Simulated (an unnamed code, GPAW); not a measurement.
## A 5-layer slab of Mo(111): converging a work function

How do cutoff, mesh, smearing and the dipole layer change the work function of a 5-layer slab of Mo(111)?

Main program and level: GPAW 26.7.0 and the unnamed code; unnamed-code plane waves; slab in vacuum with a dipole correction, relaxation, in the first sound run; inputs show where later runs differ.

Report form: the programs' logs are mostly left out.

## (1) Set-up

The cell holds 5 atoms: 5 Mo. Cell: a = 4.455 Å, b = 4.455 Å, c = 19.637 Å, α = 90.0°, β = 90.0°, γ = 60.0°. Vacuum lies along c.

## (2) Relaxing the atoms

The atoms are relaxed first, since the surface dipole, and with it the work function, follows the positions of the outer layers. The lowest 2 atoms are held at bulk positions and keep their forces.

The input, input.yaml:

```yaml
crystal:
  lattice:
    - [4.4547727215, 0.0, 0.0]
    - [2.2273863607, 3.8579463449, 0.0]
    - [0.0, 0.0, 19.6373066959]
  atoms:
    - { symbol: Mo, position: [0.6666666667, 0.6666666667, 0.4073878421] }
    - { symbol: Mo, position: [0.0, 0.0, 0.4536939211] }
    - { symbol: Mo, position: [0.3333333333, 0.3333333333, 0.5] }
    - { symbol: Mo, position: [0.6666666667, 0.6666666667, 0.5463060789] }
    - { symbol: Mo, position: [0.0, 0.0, 0.5926121579] }
kpoints:
  mp_grid: { grid: [8, 8, 1] }
hamiltonian:
  xc: pbe
scf:
  occupations: { method: fermi_dirac, width: 0.1 }
efield:
  axis: 3
  dipole_correction: true
  ramp_width: 0.05
relax:
  f_tol: 0.02
  max_steps: 60
  constraints: [{ sites: [0, 1] }]
output:
  write_potential: true
  write_density: true
  volumetric_format: npy
```

The run is started by

```sh
dft run input.yaml --threads 4 --pin off --max-ram 8192MiB --backend cpu --events-out ev --progress --plain --runs-dir out
```

The job ended after 11 s (4 threads of Intel Xeon Platinum 8559C (Emerald Rapids), shared host; peak memory 0.72 GiB; 37 s of CPU time).

Relaxation path:

| step | energy less that of the first step (eV) | largest force component (eV/Å) |
| --- | --- | --- |
| 1 | 0.0000 | 2.5644 |
| 2 | -0.4477 | 1.1764 |
| 3 | -0.6805 | 0.2214 |
| 4 | -0.6866 | 0.0289 |
| 5 | -0.6866 | 0.0030 |

The run keeps the 6 symmetry operations that it works with, so distortions that break them were not tested.

The atoms that moved most (Å):

| atom | dx | dy | dz | length |
| --- | --- | --- | --- | --- |
| Mo5 | 0.000 | 0.000 | -0.358 | 0.358 |
| Mo4 | 0.000 | 0.000 | -0.257 | 0.257 |
| Mo3 | 0.000 | 0.000 | -0.144 | 0.144 |

Final coordinates:

```xyz
5
Lattice="4.4548 0.0000 0.0000 2.2274 3.8579 0.0000 0.0000 0.0000 19.6373" Properties=species:S:1:pos:R:3
Mo    4.4548    2.5720    8.0000
Mo    0.0000    0.0000    8.9093
Mo    2.2274    1.2860    9.6746
Mo    4.4548    2.5720   10.4706
Mo    0.0000    0.0000   11.2791
```

This step gave:

* free energy: -24773.6051 eV
* smearing term TS: 0.1794 eV
* gap by band count: 0.1305 eV
* symmetry operations: 6
* upper work function: 3.742 eV
* lower work function: 3.631 eV
* dipole along the normal: -0.01053 e·Å
* dipole field: -0.005645 V/Å
* vacuum level above: 5.870 eV
* vacuum level below: 5.759 eV

The electrostatic potential energy of an electron (with the applied field's), less the Fermi level, planar mean by z:

| z (Å) | electrostatic potential energy of an electron (with the applied field's), less the Fermi level, planar mean (eV) |
| --- | --- |
| 0.0 | 3.69 |
| 0.5 | 3.63 |
| 1.0 | 3.63 |
| 1.5 | 3.63 |
| 2.0 | 3.63 |
| 2.5 | 3.63 |
| 3.0 | 3.63 |
| 3.5 | 3.63 |
| 4.0 | 3.63 |
| 4.5 | 3.62 |
| 5.0 | 3.60 |
| 5.5 | 3.55 |
| 6.0 | 3.37 |
| 6.5 | 2.83 |
| 7.0 | 1.11 |
| 7.5 | -4.43 |
| 8.0 | -9.97 |
| 8.5 | -13.0 |
| 9.0 | -14.3 |
| 9.5 | -15.4 |
| 10.0 | -15.3 |
| 10.5 | -14.4 |
| 11.0 | -13.5 |
| 11.5 | -8.41 |
| 12.0 | -1.60 |
| 12.5 | 2.22 |
| 13.0 | 3.25 |
| 13.5 | 3.59 |
| 14.0 | 3.69 |
| 14.5 | 3.73 |
| 15.0 | 3.74 |
| 15.5 | 3.74 |
| 16.0 | 3.74 |
| 16.5 | 3.74 |
| 17.0 | 3.74 |
| 17.5 | 3.74 |
| 18.0 | 3.74 |
| 18.5 | 3.74 |
| 19.0 | 3.74 |

The valence density, planar mean by z:

| z (Å) | valence density, planar mean (e/Å³) |
| --- | --- |
| 4 | 8.4e-5 |
| 5 | 7.8e-4 |
| 6 | 0.00719 |
| 7 | 0.0810 |
| 8 | 0.794 |
| 9 | 0.995 |
| 10 | 1.04 |
| 11 | 0.945 |
| 12 | 0.215 |
| 13 | 0.0141 |
| 14 | 0.00144 |
| 15 | 1.4e-4 |
| 16 | 1.9e-5 |

The relaxation lowered the energy of the cell by 0.687 eV.

## (3) The slab's potential

With the geometry fixed, the planar mean of the potential gives the vacuum level on each side.

This step: GPAW, PAW setups; slab in vacuum (GPAW 26.7.0).

The input, run.py:

```python
import json
import numpy as np
from ase import Atoms
from gpaw import GPAW, PW

slab = Atoms(
    ['Mo', 'Mo', 'Mo', 'Mo', 'Mo'],
    positions=[
        [4.45477, 2.57196, 8.00000],
        [0.00000, 0.00000, 8.90933],
        [2.22739, 1.28598, 9.67459],
        [4.45477, 2.57196, 10.47064],
        [-0.00000, -0.00000, 11.27911]],
    cell=[[4.45477, 0.0, 0.0], [2.22739, 3.85795, 0.0], [0.0, 0.0, 19.63731]],
    pbc=[True, True, False])

slab.calc = GPAW(mode=PW(400), xc='PBE', kpts={'size': (8, 8, 1), 'gamma': True},
                 occupations={'name': 'fermi-dirac', 'width': 0.1}, nbands='160%',
                 convergence={'density': 1e-05}, maxiter=200,
                 poissonsolver={'dipolelayer': 'xy'},
                 symmetry={'tolerance': 1e-3}, txt='slab.txt')
result = {}
energy = slab.get_potential_energy()
fermi = slab.calc.get_fermi_level()
v = slab.calc.get_electrostatic_potential().mean((0, 1)) - fermi
n = slab.calc.get_pseudo_density().mean((0, 1))
L = slab.cell[2, 2]
z = np.arange(len(v)) * L / len(v)
low, high = slab.positions[:, 2].min(), slab.positions[:, 2].max()
below, above = np.interp([low - 5.8, high + 5.8], z, v)
slopes = [np.interp(x, z, np.gradient(v, z)) for x in (low - 5.8, high + 5.8)]
eps = np.array([[slab.calc.get_eigenvalues(k, s) for k in range(len(slab.calc.get_ibz_k_points()))]
                for s in range(slab.calc.get_number_of_spins())]) - fermi
top, bottom = eps[eps < 0].max(), eps[eps > 0].min()
dipole = slab.get_dipole_moment()[2]
print(f'energy {energy:.4f} eV, Fermi level {fermi:.4f} eV, dipole {dipole:.5f} e A')
print(f'potential 5.8 A off the faces, from the Fermi level: lower {below:.4f} eV, upper {above:.4f} eV')
print(f'slope of the potential there: lower {slopes[0]:.5f}, upper {slopes[1]:.5f} eV/A')
print(f'nearest levels on the mesh: {top:.4f} and {bottom:.4f} eV')
print('magnetic moment', round(slab.get_magnetic_moment(), 3))
result.update(energy=energy, fermi=fermi, dipole=dipole, below=below, above=above, slopes=slopes, edges=[top, bottom],
              z=z.tolist(), v=v.tolist(), n=n.tolist(), positions=slab.positions.tolist(),
              forces=slab.get_forces(apply_constraint=False).tolist(), moments=slab.get_magnetic_moments().tolist())
json.dump(result, open('result.json', 'w'))
```

The run is started by

```sh
OMP_NUM_THREADS=1 OPENBLAS_NUM_THREADS=1 python run.py
```

This step gave:

```yaml
dipole_along_the_normal: -0.01049 e·Å
levels_nearest_the_fermi_level_on_the_mesh: -0.1194, 0.008268 eV from the Fermi level
upper_work_function: 3.737 eV
lower_work_function: 3.626 eV
```

Electrostatic potential energy of an electron (without an applied field's), less the Fermi level, planar mean against z:

| z (Å) | electrostatic potential energy of an electron (without an applied field's), less the Fermi level, planar mean (eV) |
| --- | --- |
| 0.0 | 3.68 |
| 0.5 | 3.63 |
| 1.0 | 3.63 |
| 1.5 | 3.63 |
| 2.0 | 3.63 |
| 2.5 | 3.63 |
| 3.0 | 3.63 |
| 3.5 | 3.62 |
| 4.0 | 3.62 |
| 4.5 | 3.62 |
| 5.0 | 3.60 |
| 5.5 | 3.54 |
| 6.0 | 3.37 |
| 6.5 | 2.83 |
| 7.0 | 1.17 |
| 7.5 | -4.12 |
| 8.0 | -11.7 |
| 8.5 | -12.7 |
| 9.0 | -15.6 |
| 9.5 | -16.3 |
| 10.0 | -15.7 |
| 10.5 | -15.8 |
| 11.0 | -14.0 |
| 11.5 | -9.46 |
| 12.0 | -1.15 |
| 12.5 | 2.22 |
| 13.0 | 3.25 |
| 13.5 | 3.58 |
| 14.0 | 3.69 |
| 14.5 | 3.72 |
| 15.0 | 3.73 |
| 15.5 | 3.73 |
| 16.0 | 3.74 |
| 16.5 | 3.74 |
| 17.0 | 3.74 |
| 17.5 | 3.74 |
| 18.0 | 3.74 |
| 18.5 | 3.74 |
| 19.0 | 3.74 |
| 19.5 | 3.70 |

The pseudo valence density, planar mean by z:

z (Å), pseudo valence density, planar mean (e/Å³) and a bar:
```
     0.00       0.00 
     0.61       0.00 
     1.02       0.00 
     1.64       0.00 
     2.05       0.00 
     2.66       0.00 
     3.07       0.00 
     3.68       0.00 
     4.30       0.00 
     4.70       0.00 
     5.32       0.00 
     5.73       0.00 
     6.34       0.02 
     6.75       0.04 #
     7.36       0.22 ######
     7.98       0.94 #########################
     8.39       0.74 ####################
     9.00       1.08 #############################
     9.41       0.99 ###########################
    10.02       0.93 #########################
    10.43       1.11 ##############################
    11.05       0.90 ########################
    11.46       0.81 ######################
    12.07       0.14 ####
    12.68       0.03 #
    13.09       0.01 
    13.71       0.00 
    14.11       0.00 
    14.73       0.00 
    15.14       0.00 
    15.75       0.00 
    16.36       0.00 
    16.77       0.00 
    17.39       0.00 
    17.80       0.00 
    18.41       0.00 
    18.82       0.00 
    19.43       0.00
```

Force by atom:

| atom | x (eV/Å) | y (eV/Å) | z (eV/Å) | size |
| --- | --- | --- | --- | --- |
| Mo1 | 0.00 | 0.00 | 1.52 | 1.52 |
| Mo2 | 0.00 | 0.00 | -1.62 | 1.62 |
| Mo3 | 0.00 | 0.00 | 0.00 | 0.00 |
| Mo4 | 0.00 | 0.00 | 0.03 | 0.03 |
| Mo5 | 0.00 | 0.00 | 0.07 | 0.07 |

The potential is flat to 1.5e-4 eV/Å where it is read, so the vacuum is wide enough. The geometry is the other program's minimum; here the largest force on a free atom is 0.070 eV/Å.

## (4) Cutoff 200

The cutoff limits how sharply the smooth valence waves can vary, which tells mostly near the atoms.

Changes to run.py since step 3:

```diff
@@ -16,3 +16,3 @@
 
-slab.calc = GPAW(mode=PW(400), xc='PBE', kpts={'size': (8, 8, 1), 'gamma': True},
+slab.calc = GPAW(mode=PW(200), xc='PBE', kpts={'size': (8, 8, 1), 'gamma': True},
                  occupations={'name': 'fermi-dirac', 'width': 0.1}, nbands='160%',
```

The run finished. A setting was moved off its sound value on purpose, so it serves as a test and not as the result.

The fault put into the input: a cutoff under that of the base run: the energy of the cell lies 4.7 eV from the base value (ecut = 200).

The two runs compared:

| quantity | this run | sound run | difference |
| --- | --- | --- | --- |
| dipole along the normal (e·Å) | -0.010399 | -0.010490 | 9.1e-5 |
| upper work function (eV) | 3.7493 | 3.7366 | 0.0127 |
| lower work function (eV) | 3.6408 | 3.6258 | 0.0150 |

## (5) Cutoff 300

Changes to run.py since step 4:

```diff
@@ -16,3 +16,3 @@
 
-slab.calc = GPAW(mode=PW(200), xc='PBE', kpts={'size': (8, 8, 1), 'gamma': True},
+slab.calc = GPAW(mode=PW(300), xc='PBE', kpts={'size': (8, 8, 1), 'gamma': True},
                  occupations={'name': 'fermi-dirac', 'width': 0.1}, nbands='160%',
```

The run finished. A setting was moved off its sound value on purpose, so it serves as a test and not as the result.

The fault put into the input: a cutoff under that of the base run: the energy of the cell lies 0.99 eV from the base value (ecut = 300).

Side by side:

| quantity | this run | sound run | difference |
| --- | --- | --- | --- |
| dipole along the normal (e·Å) | -0.010508 | -0.010490 | -1.8e-5 |
| upper work function (eV) | 3.7404 | 3.7366 | 0.00382 |
| lower work function (eV) | 3.6294 | 3.6258 | 0.00355 |

## (6) Cutoff 700: ecut = 700

Changes to run.py since step 5:

```diff
@@ -16,3 +16,3 @@
 
-slab.calc = GPAW(mode=PW(300), xc='PBE', kpts={'size': (8, 8, 1), 'gamma': True},
+slab.calc = GPAW(mode=PW(700), xc='PBE', kpts={'size': (8, 8, 1), 'gamma': True},
                  occupations={'name': 'fermi-dirac', 'width': 0.1}, nbands='160%',
```

Numbers from this step:

```
levels nearest the Fermi level on the mesh : -0.1193, 0.008448 eV from the Fermi level
upper work function                        : 3.736 eV
lower work function                        : 3.625 eV
```

Electrostatic potential energy of an electron (without an applied field's), less the Fermi level, planar mean against z:

z (Å), electrostatic potential energy of an electron (without an applied field's), less the Fermi level, planar mean (eV) and a bar from the least value:
```
      0.0        3.7 ##############################
      0.5        3.6 ##############################
      1.0        3.6 ##############################
      1.5        3.6 ##############################
      2.0        3.6 ##############################
      2.5        3.6 ##############################
      3.0        3.6 ##############################
      3.5        3.6 ##############################
      4.0        3.6 ##############################
      4.5        3.6 ##############################
      5.0        3.6 ##############################
      5.5        3.5 ##############################
      6.0        3.4 #############################
      6.5        2.8 #############################
      7.0        1.2 ##########################
      7.5       -4.1 ##################
      8.0      -11.7 #######
      8.5      -12.7 #####
      9.0      -15.6 #
      9.5      -16.3 
     10.0      -15.7 #
     10.5      -15.8 #
     11.0      -14.0 ####
     11.5       -9.5 ##########
     12.0       -1.1 #######################
     12.5        2.2 ############################
     13.0        3.3 #############################
     13.5        3.6 ##############################
     14.0        3.7 ##############################
     14.5        3.7 ##############################
     15.0        3.7 ##############################
     15.5        3.7 ##############################
     16.0        3.7 ##############################
     16.5        3.7 ##############################
     17.0        3.7 ##############################
     17.5        3.7 ##############################
     18.0        3.7 ##############################
     18.5        3.7 ##############################
     19.0        3.7 ##############################
     19.5        3.7 ##############################
```

The pseudo valence density, planar mean oscillates, so the rows of the table below give means over windows of 0.5 Å about each position, cut where the curve ends. Its maxima inside the range that stand out by 2 % of the span (Å: e/Å³): 8.02: 0.949, 9.00: 1.08, 9.66: 1.12, 10.47: 1.11, 11.29: 0.972. Its minima: 8.51: 0.753, 9.33: 0.952, 10.15: 0.941, 10.96: 0.859.

Pseudo valence density, planar mean against z; means over each step:

z (Å), pseudo valence density, planar mean (e/Å³) and a bar:
```
      4.0       0.00 
      4.5       0.00 
      5.0       0.00 
      5.5       0.00 
      6.0       0.01 
      6.5       0.02 #
      7.0       0.09 ###
      7.5       0.37 ###########
      8.0       0.85 #########################
      8.5       0.83 ########################
      9.0       1.03 ##############################
      9.5       1.04 ##############################
     10.0       0.99 #############################
     10.5       1.03 ##############################
     11.0       0.91 ##########################
     11.5       0.71 #####################
     12.0       0.20 ######
     12.5       0.05 #
     13.0       0.01 
     13.5       0.00 
     14.0       0.00 
     14.5       0.00 
     15.0       0.00 
     15.5       0.00
```

Force by atom:

(Unchanged from step 3.)

The upper face's work function is 3.736 eV, against 3.737 eV in the first plane-wave PBE run at this geometry.

## (7) K mesh 3×3

The mesh in the plane samples the bands: a metal's Fermi level needs it dense, and band edges must lie on it.

Changes to run.py since step 6:

```diff
@@ -16,3 +16,3 @@
 
-slab.calc = GPAW(mode=PW(700), xc='PBE', kpts={'size': (8, 8, 1), 'gamma': True},
+slab.calc = GPAW(mode=PW(400), xc='PBE', kpts={'size': (3, 3, 1), 'gamma': True},
                  occupations={'name': 'fermi-dirac', 'width': 0.1}, nbands='160%',
```

The run finished with changed settings (kpts = [3, 3]); it serves as a test.

The two runs compared:

| quantity | this run | sound run | difference |
| --- | --- | --- | --- |
| dipole along the normal (e·Å) | -0.0058247 | -0.010490 | 0.00466 |
| upper work function (eV) | 3.7222 | 3.7366 | -0.0144 |
| lower work function (eV) | 3.6606 | 3.6258 | 0.0347 |

One result that differs is the lower work function, 3.66 eV against 3.63 eV.

## (8) K mesh 5×5

Changes to run.py since step 7:

```diff
@@ -16,3 +16,3 @@
 
-slab.calc = GPAW(mode=PW(400), xc='PBE', kpts={'size': (3, 3, 1), 'gamma': True},
+slab.calc = GPAW(mode=PW(400), xc='PBE', kpts={'size': (5, 5, 1), 'gamma': True},
                  occupations={'name': 'fermi-dirac', 'width': 0.1}, nbands='160%',
```

The run finished with changed settings (kpts = [5, 5]); it serves as a test.

Side by side:

| quantity | this run | sound run | difference |
| --- | --- | --- | --- |
| dipole along the normal (e·Å) | -0.011085 | -0.010490 | -6.0e-4 |
| upper work function (eV) | 3.7301 | 3.7366 | -0.00648 |
| lower work function (eV) | 3.6131 | 3.6258 | -0.0128 |

## (9) K mesh 12×12: kpts = [12, 12]

Changes to run.py since step 8:

```diff
@@ -16,3 +16,3 @@
 
-slab.calc = GPAW(mode=PW(400), xc='PBE', kpts={'size': (5, 5, 1), 'gamma': True},
+slab.calc = GPAW(mode=PW(400), xc='PBE', kpts={'size': (12, 12, 1), 'gamma': True},
                  occupations={'name': 'fermi-dirac', 'width': 0.1}, nbands='160%',
```

Numbers from this step:

* dipole along the normal: -0.01045 e·Å
* levels nearest the Fermi level on the mesh: -0.07293, 0.03881 eV from the Fermi level
* upper work function: 3.737 eV
* lower work function: 3.627 eV

The upper face's work function is 3.737 eV, against 3.737 eV in the first plane-wave PBE run at this geometry.

(Continued in part 2 of 2.)

[Logs are printed without paths, hosts, clocks, repeated set-up lines and the standing remarks that a program may print on its own settings, such as how far it seeks lower states.]

[Hosts, paths, dates, database ids (printed as entryN), source tags and the programs' standing remarks are cut or masked in the printed files.]
